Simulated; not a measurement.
# Photoemission of Si(111) with F on 75 % of the top atoms and H on the rest

Aim: core-level components, unfolded bands and work function of Si(111) with F on 75 % of the top atoms and H on the rest.

Program: an electronic-structure code. Level of theory: DFT, PBE, plane-wave PAW, default files, scalar-relativistic. Results are calculated unless marked as measured.

This is a report of a sequence of runs, with most program output left out.

## Step 1: The structure

The cell holds 32 atoms: 3 F, 5 H and 24 Si. Its edges and angles: a = 7.679 Å, b = 7.679 Å, c = 24.144 Å, α = 90.0°, β = 90.0°, γ = 60.0°. It derives from Si. How the cell was made: terminated face; group: F; share of top atoms: 0.75; rest: H; oxygen in back bonds: 0; lower face: H. Regions: ad, 4 atoms (3 F and 1 H); L1, 4 atoms (4 Si); L2, 4 atoms (4 Si); L3, 4 atoms (4 Si); mid, 4 atoms (4 Si); rest, 12 atoms (8 Si and 4 H). Vacuum lies along c.

## Step 2: Relaxation

Levels and vacuum steps follow bond lengths, so the atoms are relaxed first. 12 atoms are held to stand for the bulk. A dipole correction cancels the field between unlike faces.

Input file input.yaml:

```yaml
crystal:
  lattice:
    - [7.6791796437, 0.0, 0.0]
    - [3.8395898218, 6.6503646517, 0.0]
    - [0.0, 0.0, 24.1437769138]
  atoms:
    - { symbol: F, position: [0.0, 0.0, 0.710070217] }
    - { symbol: F, position: [0.5, 0.0, 0.710070217] }
    - { symbol: F, position: [0.0, 0.5, 0.710070217] }
    - { symbol: H, position: [0.5, 0.5, 0.699301397] }
    - { symbol: Si, position: [0.0, 0.0, 0.642557996] }
    - { symbol: Si, position: [0.5, 0.0, 0.642557996] }
    - { symbol: Si, position: [0.0, 0.5, 0.642557996] }
    - { symbol: Si, position: [0.5, 0.5, 0.642557996] }
[... 20 atom lines left out ...]
    - { symbol: H, position: [0.0, 0.0, 0.289929783] }
    - { symbol: H, position: [0.5, 0.0, 0.289929783] }
    - { symbol: H, position: [0.0, 0.5, 0.289929783] }
    - { symbol: H, position: [0.5, 0.5, 0.289929783] }
kpoints:
  mp_grid: { grid: [3, 3, 1] }
scf:
  occupations: { method: fermi_dirac, width: 0.02 }
  n_extra_bands: 23
hamiltonian:
  xc: pbe
  pseudopotentials: { kind: paw }
output:
  forces: true
  write_potential: true
  volumetric_format: []
efield:
  axis: 3
  dipole_correction: true
relax:
  f_tol: 0.03
  max_steps: 70
  constraints: [{ sites: [20, 21, 22, 23, 24, 25, 26, 27, 28, 29, 30, 31] }]
```

The run is started by

```bash
dft run input.yaml --threads 4 --pin off --max-ram 11264MiB --backend cpu --events-out ev --progress --plain --runs-dir out
```

Run time: 44 s. Hardware: 4 threads of Arm Neoverse V1, shared host; peak memory 1.8 GiB.

Relaxation path:

```csv
step,energy less that of the first step (eV),largest force component (eV/Å)
1,0.0000,2.8181
2,-0.1523,1.0649
3,-0.1720,0.2436
4,-0.1817,0.0118
5,-0.1817,0.0118
```

The run keeps the 6 symmetry operations that it works with, so distortions that break them were not tested.

The atoms that moved most (Å):

```csv
atom,dx,dy,dz,length
H4,0.000,0.000,0.177,0.177
Si8,0.000,0.000,0.050,0.050
Si10,0.009,0.005,0.041,0.042
Si9,-0.009,0.005,0.041,0.042
Si12,0.000,-0.010,0.041,0.042
Si11,0.000,0.000,0.032,0.032
Si16,0.000,0.002,0.026,0.026
Si13,0.002,-0.001,0.026,0.026
```

This step gave:

| Item | Value |
| --- | --- |
| free energy | -17765.3611 eV |
| Fermi energy | -0.06143 eV |
| symmetry operations | 6 |
| gap on the k-mesh | 1.030 eV |
| ionisation potential, upper face | 6.146 eV |
| upper vacuum level less the lowest empty level (Kohn–Sham affinity) | 5.116 eV |
| ionisation potential, lower face | 4.590 eV |

The relaxation ends 5.7 meV an atom lower, with a largest force component of 0.012 eV/Å on the free atoms.

## Step 3: Bands by layer

The main run: bands along the zone's path, each state's share in the top and middle regions, the DOS and the planar potential. The cell holds 4 small cells, so the bands are unfolded.

Input file input.yaml:

```yaml
crystal:
  lattice:
    - [7.6791796437, 0.0, 0.0]
    - [3.8395898218, 6.6503646517, 0.0]
    - [0.0, 0.0, 24.1437769138]
  atoms:
    - { symbol: F, position: [-0.0007259084, -0.0007259084, 0.7104557693] }
    - { symbol: F, position: [0.5014518168, -0.0007259084, 0.7104557693] }
    - { symbol: F, position: [-0.0007259084, 0.5014518168, 0.7104557693] }
    - { symbol: H, position: [0.5, 0.5, 0.7066436] }
    - { symbol: Si, position: [8.73836e-05, 8.73836e-05, 0.6431147911] }
    - { symbol: Si, position: [0.4998252327, 8.73836e-05, 0.6431147911] }
    - { symbol: Si, position: [8.73836e-05, 0.4998252327, 0.6431147911] }
    - { symbol: Si, position: [0.5, 0.5, 0.6446266564] }
[... 20 atom lines left out ...]
    - { symbol: H, position: [0.0, 0.0, 0.289929783] }
    - { symbol: H, position: [0.5, 0.0, 0.289929783] }
    - { symbol: H, position: [0.0, 0.5, 0.289929783] }
    - { symbol: H, position: [0.5, 0.5, 0.289929783] }
kpoints:
  mp_grid: { grid: [3, 3, 1] }
scf:
  occupations: { method: fermi_dirac, width: 0.02 }
  n_extra_bands: 35
hamiltonian:
  xc: pbe
  pseudopotentials: { kind: paw }
output:
  forces: true
  write_potential: true
  volumetric_format: []
  dos:
    projected:
      site_lists:
        adsorbate: [0, 1, 2, 3]
        layer_1: [4, 5, 6, 7]
        layer_2: [8, 9, 10, 11]
        layer_3: [12, 13, 14, 15]
        middle: [16, 17, 18, 19]
        other_layers: [20, 21, 22, 23, 24, 25, 26, 27, 28, 29, 30, 31]
    de: 0.05
    e_range: [-30, 12]
    method: { smearing: { sigma: 0.12, scheme: gaussian } }
  eigenstates:
    kpoints:
      - [0.33333333, -0.33333333, 0.0]
      - [0.25, -0.375, 0.0]
      - [0.16666667, -0.41666667, 0.0]
      - [0.08333333, -0.45833333, 0.0]
      - [0.0, 0.5, 0.0]
      - [-0.08333333, 0.45833333, 0.0]
      # [... 29 more points ...]
      - [0.25, 0.5, 0.0]
      - [0.29166667, -0.41666667, 0.0]
    e_range: [-8.0, 6.0]
    unfold:
      supercell_matrix: [[2, 0, 0], [0, 2, 0], [0, 0, 1]]
      layers:
        axis: 3
        edges: [0.124256, 0.425837, 0.425937, 0.57569, 0.57579, 0.876127]
efield:
  axis: 3
  dipole_correction: true
```

It took 4.8 min on 4 threads; peak memory 4.7 GiB.

Numbers from this step:

```
Fermi energy                                   : -0.06175 eV
zero of energy                                 : valence-band maximum
share of occupied states in no projected shell : 0.0115 of the occupied states in the window
```

A(k,E), total over k along the path and E. Zero: valence-band maximum.

Ten even steps from '0' (0.10 eV⁻¹) to '9' (6.07 eV⁻¹), each cell a mean:
```
323555554532122563233211112433
122356664365446754333333223321
001223456668997532211111233200
222122344555555433321111234322
332222233344344432233211232223
111110001113332222223444432111
000000000000110001222223210000
000000000000000000001111000000
000000000012321000000000000000
000000000245654221000000000000
000000023455555432221111000000
000112244554234544333222210000
222112433421112333333344332222
222344333200000132212233333222
223443332000000013222222234322
443322321111111111321111112334
332222111111111111122222222233
222222211111111111212211111112
333334322222222222333333333333
112221111111111111112211111111
222221111111111111112222222222
221111111111111111111122222222
```
Columns: k along the path (Å⁻¹) from 0 to 2.58; rows upwards: E (eV) from -7.19 to 4.86.

A(k,E), top over k along the path and E. Zero: valence-band maximum.

Ten even steps from '_' (0.03 eV⁻¹) to '@' (1.97 eV⁻¹), each cell a mean:
```
--::::==++++++==--==--::..::--==++::..::::..........::==----
::::::::==++++++==--++++==++**++==::....::::::::::::----::::
____..::::--====++****%%@@@@##==::::::..........::::--..____
............::::--------------====--::::........::----::....
::::::::::::::::------::::::--------------::::..----::..::::
....................::--------::::::::::--======--::........
______________________..::..______........::::::::..________
__________________________________________......____________
____________________..::==--....____________________________
________________..::++******++--::..________________________
____________..::====++==----++==------::::......____________
______....::--======--::..::--====----------------::..______
::::::..::--==::----::..____..::--::::::::------------::::::
::::::--==--::::--..__________..::--::..........::----::::::
::::--==--::----..______________..--::::..........::----::::
====--::::::--......................----..............::--==
::::..::::::..........................::::................::
----====--::::::::----======------------======----====------
%%%%%%%%%%%%%%########******##########%%####%%%%%%%%%%%%%%%%
++======------::::::::::::::::::::::----------------======++
::::::::::::..........................::::::::::::::::::::::
--::::::::::----::::::::::::::::::::--::::::::----::::::----
```
Columns: k along the path (Å⁻¹) from 0 to 2.58; rows upwards: E (eV) from -7.19 to 4.86.

A(k,E), middle over k along the path and E. Zero: valence-band maximum.

Values in eV⁻¹, 12 rows by 16 columns, each cell a mean:
```
0.39 0.68 1.16 1.27 0.86 0.78 0.38 0.53 1.14 0.76 0.68 0.67 0.57 0.39 0.64 0.45
0.29 0.47 0.67 0.95 1.16 1.33 1.65 1.56 1.04 0.69 0.50 0.43 0.48 0.75 0.74 0.29
0.82 0.73 0.70 0.69 0.79 1.00 0.94 0.99 0.82 0.56 0.67 0.61 0.51 0.67 0.69 0.81
0.15 0.14 0.11 0.10 0.11 0.15 0.37 0.26 0.22 0.46 0.55 0.67 0.78 0.57 0.22 0.16
0.04 0.04 0.05 0.05 0.08 0.20 0.49 0.37 0.16 0.10 0.13 0.17 0.17 0.08 0.05 0.04
0.05 0.06 0.09 0.17 0.44 0.82 1.17 1.04 0.58 0.41 0.32 0.22 0.17 0.09 0.06 0.05
0.42 0.43 0.45 0.74 0.92 1.07 0.64 0.86 1.10 0.88 0.75 0.70 0.69 0.63 0.45 0.42
0.62 0.72 0.95 0.81 0.74 0.29 0.10 0.13 0.50 0.59 0.68 0.86 0.95 0.92 0.76 0.63
0.60 0.64 0.50 0.50 0.37 0.22 0.20 0.21 0.27 0.48 0.35 0.24 0.23 0.38 0.62 0.60
0.43 0.32 0.36 0.45 0.24 0.18 0.18 0.18 0.19 0.35 0.37 0.19 0.14 0.15 0.25 0.42
0.20 0.36 0.42 0.21 0.16 0.14 0.13 0.13 0.15 0.18 0.35 0.36 0.17 0.17 0.18 0.19
0.69 0.42 0.29 0.23 0.19 0.20 0.21 0.20 0.20 0.20 0.28 0.40 0.62 0.63 0.65 0.70
```
Columns: k along the path (Å⁻¹) from 0 to 2.58; rows upwards: E (eV) from -7.19 to 4.86.

A(k,E), bottom over k along the path and E. Zero: valence-band maximum.

Ten even steps from '0' (0.03 eV⁻¹) to '9' (2.29 eV⁻¹), each cell a mean:
```
323455555632222574343321112443
222356654475446865333333223322
011223455568997522211111233200
222112345555555432221111134322
322222222344344332222111231223
011000000012321122233444421110
000000000000000000111222200000
000000000000000000000010000000
000000000001211000000000000000
000000000134653210000000000000
000000012355455432111000000000
000011234443224544433221110000
111111333321011332223333321111
111234323200000132111222332111
223443232000000013211111233322
445433320000000001331111223444
543322111111001111123333333445
100000100000000000110000000001
000011000000000000011000000000
000111112211111122111100000000
111122111111111111122111111111
111110000000000000001112211111
```
Columns: k along the path (Å⁻¹) from 0 to 2.58; rows upwards: E (eV) from -7.19 to 4.86.

Peaks of A(k,E) at the labelled points: for each region the eleven nearest the zero at most, each over 6 % of that point's highest, less those above the energy where the solved bands run out; weight and spread sum the levels within three half widths or 0.3 eV, so near peaks share levels. Peaks of the spectral function, the first 40 of 118 rows:

```csv
point,weight on,E (eV),A (1/eV),weight near the peak,rms spread of levels (eV)
K,total,-6.71,3.181,2.107,0.076
K,total,-5.57,1.941,2.321,0.299
K,total,-5.13,2.304,2.044,0.228
K,total,-3.99,2.855,3.086,0.311
K,total,-3.39,2.815,2.981,0.278
K,total,-2.25,2.768,2.091,0.169
K,total,2.07,1.842,2.23,0.275
K,total,2.65,3.048,2.965,0.294
K,total,4.29,1.683,1.895,0.295
K,total,4.87,2.707,2.458,0.263
K,top,-6.77,1.068,0.65,0.057
K,top,-5.57,1.695,2.083,0.298
K,top,-5.13,1.795,1.822,0.23
K,top,-3.59,1.032,0.881,0.176
K,top,-2.19,0.738,0.618,0.229
K,top,2.07,0.493,0.529,0.278
K,top,2.65,0.657,0.685,0.306
K,top,4.29,0.583,0.644,0.296
K,top,4.87,0.958,0.873,0.263
K,middle,-6.71,1.368,0.929,0.064
K,middle,-5.11,0.37,0.195,0.126
K,middle,-4.23,0.757,0.656,0.224
K,middle,-3.37,0.789,0.506,0.128
K,middle,-2.25,1.318,0.996,0.145
K,middle,2.07,0.946,0.976,0.279
K,middle,2.65,1.154,1.281,0.313
K,middle,4.27,0.41,0.445,0.294
K,middle,4.85,0.617,0.56,0.266
K,bottom,-6.67,0.836,0.517,0.021
K,bottom,-3.99,1.795,1.39,0.191
K,bottom,-3.37,1.113,0.643,0.101
K,bottom,-2.29,0.762,0.475,0.099
K,bottom,2.65,1.235,0.997,0.232
K,bottom,4.29,0.689,0.805,0.294
K,bottom,4.85,1.133,1.025,0.26
Γ,total,-4.47,1.278,1.231,0.336
Γ,total,-3.57,0.924,0.582,0.23
Γ,total,-1.51,1.905,3.005,0.333
Γ,total,-0.91,4.01,3.995,0.24
Γ,total,-0.45,4.3,5.953,0.373
```

The DOS has structure finer than the step of the table below, so its rows give means over 2 eV, whole bins alone (the curve runs from -26.4 to 4.64 eV). Peaks (eV: height): total -24.5: 26.5, -5.3: 29.0, -3.0: 28.5, 4.3: 40.1; Si 3p -3.0: 24.1, -2.3: 22.1, -1.8: 23.3, 4.2: 21.4; Si 3s -10.7: 8.18, -9.7: 9.22, -9.1: 11.8, -8.4: 7.69; F 2p -7.1: 4.14, -5.3: 20.6; H 1s -6.2: 1.42, -4.1: 3.81, -3.7: 1.38, -3.0: 1.49.

DOS against E, zero at the valence-band maximum; means over each step; values in states/eV/cell:

```csv
E (eV),total,Si 3p,Si 3s,F 2p,H 1s,F 2s
-24,3.00,0.224,0.124,0.0405,1.2e-5,2.60
-22,0,0,0,0,0,0
-20,0,0,0,0,0,0
-18,0,0,0,0,0,0
-16,0,0,0,0,0,0
-14,0,0,0,0,0,0
-12,0.805,0.113,0.669,0.00371,0.0132,0.00140
-10,7.76,1.96,5.29,0.206,0.209,0.0468
-8,6.49,1.74,3.17,1.14,0.302,0.0972
-6,13.8,4.62,2.92,5.47,0.564,0.0301
-4,10.8,7.42,1.19,1.00,1.01,0.00102
-2,16.3,14.5,0.654,0.487,0.481,0.00455
0,2.26,2.09,0.0469,0.0409,0.00213,3.4e-4
2,11.8,6.66,2.70,0.127,0.266,0.0529
```

Sums over each group's atoms; a table of it gives point samples, which can step over narrow peaks. Table of DOS of the group by E, zero at the valence-band maximum; 7 of 14 lines; values in states/eV:

```csv
E (eV),other layers: Si 3p,adsorbate: F 2p,layer 2: Si 3p,middle: Si 3p,layer 3: Si 3p,other layers: Si 3s,layer 1: Si 3p
-25,0,0,0,0,0,0,1.7e-5
-24,0,3.6e-4,9.5e-5,0,0,0,0.00191
-23,0,0,0,0,0,0,0
-22,0,0,0,0,0,0,0
-21,0,0,0,0,0,0,0
-20,0,0,0,0,0,0,0
-19,0,0,0,0,0,0,0
-18,0,0,0,0,0,0,0
-17,0,0,0,0,0,0,0
-16,0,0,0,0,0,0,0
-15,0,0,0,0,0,0,0
-14,0,0,0,0,0,0,0
-13,0,0,0,0,0,0,0
-12,1.3e-4,2.2e-5,6.6e-5,0,1.4e-5,0.00156,1.0e-4
-11,0.0514,0.0133,0.0180,0.0594,0.0510,0.391,0.0306
-10,0.495,0.169,0.263,0.201,0.194,1.66,0.255
-9,1.18,0.711,0.670,0.522,0.497,3.13,0.585
-8,0.280,0.293,0.131,0.0218,0.0251,0.615,0.0128
-7,0.942,3.31,0.392,0.744,0.587,1.06,1.04
-6,1.87,1.67,0.546,1.10,0.741,1.55,0.629
-5,0.332,8.18,0.926,0.430,0.696,0.150,0.854
-4,8.20,0.688,0.955,0.906,0.862,0.309,0.430
-3,5.52,0.860,3.03,3.38,3.34,0.278,1.60
-2,4.51,0.423,2.64,2.39,2.76,0.215,1.36
-1,2.81,0.186,1.80,1.15,1.15,0.00781,1.37
0,0.217,0.0213,0.237,0.211,0.160,5.2e-5,0.267
1,0.477,0.0196,0.179,0.607,0.542,0.223,0.361
2,2.32,0.217,1.09,1.65,1.57,1.15,1.76
3,3.79,0.165,1.59,2.39,2.70,1.28,1.87
4,3.32,0.101,1.54,2.10,1.67,0.966,1.56
```

This run's widths, added to any smearing of the DOS itself: Gaussian 0.45 eV, Lorentzian 0.1 eV plus 0.08 an eV of depth. Intensity against binding energy, zero at the valence-band maximum; values in % of the maximum within 13 eV:

```csv
binding energy (eV),21.2 eV,150 eV,1486.7 eV,5950 eV
-1,0.587,0.677,1.97,1.27
0,1.83,2.55,7.54,3.18
1,6.81,9.01,28.1,11.0
2,13.7,17.5,60.4,29.2
3,16.9,17.7,57.1,30.3
4,20.5,18.8,52.6,34.1
5,80.4,80.2,86.3,43.9
6,41.0,41.5,78.3,57.8
7,26.8,28.9,84.2,70.0
8,13.7,15.7,69.0,63.2
9,9.53,12.7,97.5,96.4
10,5.37,8.05,81.5,83.0
11,2.35,4.00,45.8,47.5
12,-,1.64,16.0,16.3
13,-,0.918,6.63,6.28
14,-,0.692,4.30,3.80
15,-,0.603,3.47,2.86
16,-,0.581,3.23,2.48
17,-,0.612,3.37,2.43
18,-,0.702,3.86,2.65
19,-,0.875,4.85,3.19
20,-,1.20,6.71,4.28
21,-,1.84,10.4,6.49
22,-,3.29,18.7,11.5
23,-,7.26,41.4,25.4
24,-,17.4,99.5,60.9
25,-,16.4,93.6,57.3
26,-,6.68,38.1,23.4
```

Maxima picked by a test of local sharpness, so broad peaks and shoulders can be missing; peaks within 0.45 eV of a curve's cut are left out. Valence peaks, by row:

```csv
photon energy (eV),binding energy (eV),height (% of the maximum within 13 eV),main shell,its share (%)
21.2,6.887,27.08,F 2p,85.33
21.2,5.287,100,F 2p,95.9
21.2,2.987,16.94,F 2p,54.07
21.2,1.737,14.68,F 2p,48.77
150,24.44,20.33,F 2s,96.61
150,6.937,29.13,F 2p,78.24
150,5.287,100,F 2p,94.15
150,2.937,17.87,F 2p,49.77
150,1.737,18.53,Si 3p,57.24
1487,24.44,116.1,F 2s,97.66
1487,9.237,100,Si 3s,85.78
1487,6.787,87.18,Si 3s,66.51
1487,5.287,99.57,F 2p,52.76
1487,2.887,57.95,Si 3p,61.84
1487,1.787,62.81,Si 3p,70.52
5950,24.44,71.02,F 2s,97.07
5950,9.287,100,Si 3s,94.65
5950,6.787,73.34,Si 3s,88.05
5950,2.937,30.47,Si 3s,60.06
5950,1.837,29.6,Si 3s,50.82
```

From the valence-band maximum. The planar mean, electrostatic potential by z:

```csv
z (Å),"planar mean, electrostatic potential (eV)"
0,5.37
1,4.73
2,4.59
3,4.59
4,4.59
5,4.58
6,4.45
7,2.02
8,-4.11
9,-11.0
10,-0.0679
11,-2.02
12,-11.3
13,-2.12
14,0.0712
15,-11.1
16,-4.23
17,0.852
18,5.80
19,6.14
20,6.15
21,6.15
22,6.15
23,6.11
```

(Part 1 of 2 ends here.)

[Logs are printed without paths, hosts, clocks, repeated set-up lines and the standing remarks that a program may print on its own settings, such as how far it seeks lower states.]

[Hosts, paths, dates, database ids (printed as entryN), source tags and the programs' standing remarks are cut or masked in the printed files.]

[Maps of the electrostatic potential energy from the program leave out the sawtooth potential of an applied field or a dipole correction, so their vacuum need not be flat; work functions include it.]
